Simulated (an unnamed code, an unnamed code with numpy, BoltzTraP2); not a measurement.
# Band extrema and thermoelectric coefficients of Ca2SeO (invented, started as alpha-NaFeO2), part 2 of 3

Aim: where do the bands of Ca2SeO (invented, started as alpha-NaFeO2) have their extrema, how heavy are electrons and holes, and what Seebeck coefficient follows?

unnamed code; DFT LDA, scalar-relativistic, plane waves, PAW.

So far, gap on the ground-state mesh (eV): step 2 (a first look on a coarse mesh) 2.03; step 3 (rough relaxation) 1.30; step 4 (relaxing the structure) 1.33; step 5 (tighter thresholds) 1.33; step 6 (bands over the whole zone) 1.33.

**8. Transport from the interpolated bands**

Boltzmann transport with one relaxation time: doping only moves the chemical potential, and τ drops out of the Seebeck and Hall coefficients.

This step: DFT LDA, scalar-relativistic, plane waves, PAW (unnamed code with numpy post-processing).

Numbers from this step:

- hole density-of-states mass at 300 K: 1.31 m_e, all valleys
- electron density-of-states mass at 300 K: 1.14 m_e, all valleys; rough where light
- gap used: 1.283 eV

Rigid bands, constant relaxation time; rows that the mesh does not resolve are left out; y agrees with x. Transport, by row, the first 40 of 48 rows:

```
T (K)  doping (cm^-3, + holes)  mu - E_VBM (eV)  S x (uV/K)  S z (uV/K)  sigma/tau x (1/(Ω m s))  sigma/tau z (1/(Ω m s))  kappa_e/tau x (W/(m K s))  kappa_e/tau z (W/(m K s))  S² sigma/tau x (W/(m K² s))  S² sigma/tau z (W/(m K² s))  R_H, B along z (cm³/C)  Lorenz number (1e-8 V²/K²)  conductivity mass (m_e)  minority/majority carriers  mean S with tau ~ 1/DOS (uV/K)
  300                 -1.00e21            1.583       -34.2       -35.9                  5.75e19                  4.89e19                    4.10e14                    3.49e14                      6.72e10                      6.31e10                -0.00514                        2.38                    0.516                    9.80e-29                           -18.5
  300                 -3.00e20            1.419       -73.3       -75.1                  1.91e19                  1.56e19                    1.28e14                    1.05e14                      1.02e11                      8.80e10                 -0.0168                        2.23                    0.472                    1.80e-25                           -47.5
  300                 -1.00e20            1.342      -133.1      -134.8                  6.64e18                  5.34e18                    4.08e13                    3.32e13                      1.18e11                      9.71e10                 -0.0498                        2.06                    0.454                    1.10e-23                           -96.8
  300                 -3.00e19            1.291      -220.2      -221.8                  2.04e18                  1.63e18                    1.17e13                    9.47e12                      9.89e10                      8.02e10                  -0.166                        1.92                    0.444                    2.60e-22                          -177.2
  300                 -1.00e19            1.257      -309.5      -311.2                  6.86e17                  5.46e17                    3.83e12                    3.09e12                      6.57e10                      5.29e10                  -0.497                        1.87                    0.441                    2.90e-21                            -264
  300                 -3.00e18            1.224      -411.4      -413.1                  2.06e17                  1.64e17                    1.14e12                    9.18e11                      3.49e10                      2.80e10                   -1.66                        1.85                     0.44                    3.50e-20                          -364.8
  300                 -1.00e18            1.195      -505.5      -507.2                  6.88e16                  5.48e16                    3.79e11                    3.05e11                      1.76e10                      1.41e10                   -4.97                        1.84                    0.439                    3.20e-19                          -458.6
  300                 -1.00e17            1.135      -703.6      -705.4                  6.89e15                  5.48e15                    3.79e10                    3.05e10                       3.41e9                       2.73e9                   -49.7                        1.84                    0.439                    3.20e-17                          -656.6
  300                  1.00e17           0.1533       729.7       716.8                  4.76e15                  1.58e15                    2.72e10                     7.86e9                       2.53e9                       8.15e8                     100                        1.87                    0.761                    3.20e-17                           673.5
  300                  1.00e18           0.0936       531.5       518.6                  4.76e16                  1.58e16                    2.72e11                    7.86e10                      1.34e10                       4.26e9                      10                        1.87                    0.762                    3.20e-19                           475.4
  300                  3.00e18           0.0647       437.4       424.4                  1.43e17                  4.74e16                    8.19e11                    2.36e11                      2.73e10                       8.54e9                    3.35                        1.88                    0.762                    3.50e-20                           381.4
  300                  1.00e19            0.032       335.3       322.1                  4.75e17                  1.57e17                    2.74e12                    7.88e11                      5.33e10                      1.63e10                       1                        1.89                    0.764                    3.00e-21                             280
  300                  3.00e19         -9.00e-4       245.2       231.5                  1.42e18                  4.63e17                    8.35e12                    2.37e12                      8.52e10                      2.48e10                   0.333                        1.93                    0.769                    2.80e-22                           191.8
  300                  1.00e20          -0.0467       155.7       140.5                  4.64e18                  1.45e18                    2.88e13                    7.86e12                      1.13e11                      2.87e10                  0.0991                        2.03                    0.787                    1.40e-23                           106.6
  300                  3.00e20          -0.1108        92.4        72.8                  1.33e19                  3.71e18                    8.94e13                    2.16e13                      1.14e11                      1.96e10                  0.0329                         2.2                    0.836                    3.90e-25                            48.2
  300                  1.00e21          -0.2262        52.8        10.4                  3.92e19                  7.16e18                    2.79e14                    4.20e13                      1.09e11                       7.80e8                  0.0101                        2.33                    0.987                    1.40e-27                            12.2
  600                 -1.00e21            1.575       -67.1       -70.5                  5.65e19                  4.84e19                    7.55e14                    6.54e14                      2.54e11                      2.40e11                -0.00516                        2.23                    0.524                    7.00e-15                           -38.7
  600                 -3.00e20            1.403      -131.1      -134.4                  1.86e19                  1.53e19                    2.25e14                    1.89e14                      3.19e11                      2.77e11                 -0.0169                        2.03                    0.484                    6.50e-13                           -93.1
  600                 -1.00e20            1.309      -209.7      -212.8                  6.39e18                  5.22e18                    7.28e13                    6.08e13                      2.81e11                      2.36e11                 -0.0503                        1.91                     0.47                    1.20e-11                          -165.5
  600                 -3.00e19            1.233      -306.9      -309.9                  1.94e18                  1.58e18                    2.15e13                    1.79e13                      1.83e11                      1.52e11                  -0.167                        1.85                    0.464                    1.70e-10                          -259.7
  600                 -1.00e19            1.172      -399.6      -402.6                  6.51e17                  5.28e17                    7.12e12                    5.92e12                      1.04e11                      8.55e10                  -0.502                        1.84                    0.462                     1.70e-9                          -351.4
  600                 -3.00e18            1.109      -502.6      -505.7                  1.96e17                  1.58e17                    2.13e12                    1.77e12                      4.94e10                      4.05e10                   -1.67                        1.83                    0.462                     1.90e-8                          -454.1
  600                 -1.00e18            1.052      -597.1      -600.1                  6.52e16                  5.28e16                    7.10e11                    5.90e11                      2.32e10                      1.90e10                   -5.02                        1.83                    0.461                     1.70e-7                          -548.5
  600                 -1.00e17           0.9323      -795.4      -798.4                  6.52e15                  5.28e15                    7.12e10                    5.91e10                       4.13e9                       3.37e9                   -50.2                        1.83                    0.461                     1.80e-5                          -746.7
  600                  1.00e17            0.366       831.5       796.1                  4.43e15                  1.24e15                    5.22e10                     9.36e9                       3.06e9                       7.83e8                     100                        1.88                    0.837                     1.80e-5                             763
  600                  1.00e18           0.2468       633.2       597.9                  4.43e16                  1.24e16                    5.18e11                    9.00e10                      1.78e10                       4.42e9                      10                        1.86                    0.838                     1.70e-7                           564.8
  600                  3.00e18           0.1897       538.7       503.4                  1.33e17                  3.70e16                    1.55e12                    2.70e11                      3.85e10                       9.38e9                    3.34                        1.86                    0.838                     1.90e-8                           470.4
  600                  1.00e19           0.1265       435.6         400                  4.42e17                  1.23e17                    5.18e12                    8.96e11                      8.39e10                      1.96e10                       1                        1.86                     0.84                     1.70e-9                           367.4
  600                  3.00e19            0.067       342.7       306.4                  1.32e18                  3.62e17                    1.56e13                    2.66e12                      1.55e11                      3.40e10                   0.334                        1.88                    0.844                    1.80e-10                           274.8
  600                  1.00e20          -0.0044         245       206.2                  4.34e18                  1.15e18                    5.22e13                    8.56e12                      2.61e11                      4.88e10                     0.1                        1.91                    0.859                    1.40e-11                             178
  600                  3.00e20          -0.0849       165.5       119.5                  1.26e19                  2.97e18                    1.57e14                    2.29e13                      3.44e11                      4.24e10                  0.0335                        1.99                    0.902                    9.50e-13                           100.2
  600                  1.00e21          -0.2109        98.3        29.9                  3.79e19                  6.00e18                    4.91e14                    5.11e13                      3.67e11                       5.36e9                  0.0102                         2.1                     1.03                    2.50e-14                            44.8
  900                 -1.00e21            1.561       -96.6      -101.6                  5.52e19                  4.76e19                    1.03e15                    9.18e14                      5.14e11                      4.91e11                 -0.0052                         2.1                    0.535                    4.40e-10                           -59.6
  900                 -3.00e20            1.374      -173.9      -178.5                  1.79e19                  1.50e19                    3.08e14                    2.67e14                      5.42e11                      4.78e11                 -0.0171                        1.93                    0.499                     1.60e-8                          -129.8
  900                 -1.00e20            1.259      -259.1      -263.6                  6.13e18                  5.08e18                    1.01e14                    8.69e13                      4.12e11                      3.53e11                 -0.0509                        1.85                    0.487                     2.20e-7                          -211.4
  900                 -3.00e19            1.155      -359.3      -363.6                  1.86e18                  1.53e18                    3.01e13                    2.58e13                      2.40e11                      2.03e11                  -0.169                        1.82                    0.483                     2.80e-6                          -309.9
  900                 -1.00e19            1.067      -452.8      -457.2                  6.21e17                  5.12e17                    1.00e13                    8.58e12                      1.27e11                      1.07e11                  -0.508                        1.81                    0.482                     2.60e-5                            -403
  900                 -3.00e18           0.9721      -555.8      -560.5                  1.87e17                  1.54e17                    3.11e12                    2.59e12                      5.77e10                      4.83e10                   -1.69                        1.86                    0.481                     2.90e-4                            -506
  900                 -1.00e18           0.8868      -647.4      -654.1                  6.25e16                  5.14e16                    1.34e12                    9.30e11                      2.62e10                      2.20e10                   -5.03                        2.27                     0.48                      0.0026                            -599
  900                 -1.00e17           0.7231      -636.9      -780.7                  8.46e15                  6.44e15                    2.61e12                    6.73e11                       3.43e9                       3.93e9                   -28.2                          28                        -                        0.18                          -682.7
```

Mean of the diagonal. Table of Seebeck coefficient by p-type doping:

```
p-type doping (cm^-3)  300 K (μV/K)  600 K (μV/K)  900 K (μV/K)
               1.0e17           725           820           295
               1.0e18           527           621           662
               3.0e18           433           527           580
               1.0e19           331           424           478
               3.0e19           241           331           384
               1.0e20           151           232           283
               3.0e20          85.9           150           195
               1.0e21          38.7          75.5           107
```

The density of states by energy, zero at the valence-band maximum; read off at these points:

```
energy (eV)  density of states (states/eV/cell)
      -1.50                                1.29
      -1.40                                1.33
      -1.30                                1.30
      -1.24                                1.48
      -1.20                                1.52
      -1.10                                1.60
      -1.00                                2.42
      -0.90                                1.65
      -0.80                                1.39
      -0.70                                1.17
      -0.60                                1.13
      -0.50                               0.967
      -0.40                               0.906
      -0.30                               0.848
      -0.20                               0.498
      -0.10                               0.273
       0.00                               0.024
       0.10                                   0
       0.20                                   0
       0.30                                   0
       0.40                                   0
       0.50                                   0
       0.60                                   0
       0.70                                   0
       0.80                                   0
       0.90                                   0
       1.00                                   0
       1.10                                   0
       1.20                                   0
       1.30                               0.074
       1.40                               0.216
       1.50                               0.323
       1.60                               0.393
       1.70                               0.488
       1.80                               0.586
       1.90                               0.696
       2.00                               0.769
       2.10                               0.926
       2.20                                1.09
       2.30                                1.29
       2.40                                1.79
       2.50                                1.99
       2.60                                2.38
       2.70                                1.93
```

The hot, lightly doped rows show conduction by both carriers. Its onset is set by the gap, which a semilocal level does not get right.

Settings: bands on 18×18×18 points, 3239 star functions (5 a point), sums on 120×120×120; no shift of the gap.

The thermal density-of-states mass of electrons, 1.1 mₑ, agrees with 1.1 mₑ from the curvature and the valley count.

Wall times in the study that this comes from, which may hold more runs than are used here (unnamed code, LDA, Ca2SeO, 4 atoms, cutoff 420 eV), all on 2 threads of Arm Neoverse V2, shared host:

| run | k-mesh | dense mesh | runs | wall time |
| --- | --- | --- | --- | --- |
| SCF | 6×6×6 | – | 1 | 2.6 s |
| cell relaxation | 6×6×6 | – | 1 | 13 s |
| cell relaxation | 9×9×9 | – | 2 | 18 to 23 s each |
| SCF, dense-mesh levels and bands, from a saved state | 9×9×9 | 18×18×18 | 1 | 26 s |
| SCF and states at listed k-points, from a saved state | 9×9×9 | – | 1 | 10 s |

(Part 2 of 3 ends here.)

[Launcher and loader lines and one remark on files are left out of these logs.]

[Logs are printed without paths, hosts, clocks, repeated set-up lines and the standing remarks that a program may print on its own settings, such as how far it seeks lower states.]

[Hosts, paths, dates, database ids (printed as entryN), source tags and the programs' standing remarks are cut or masked in the printed files.]
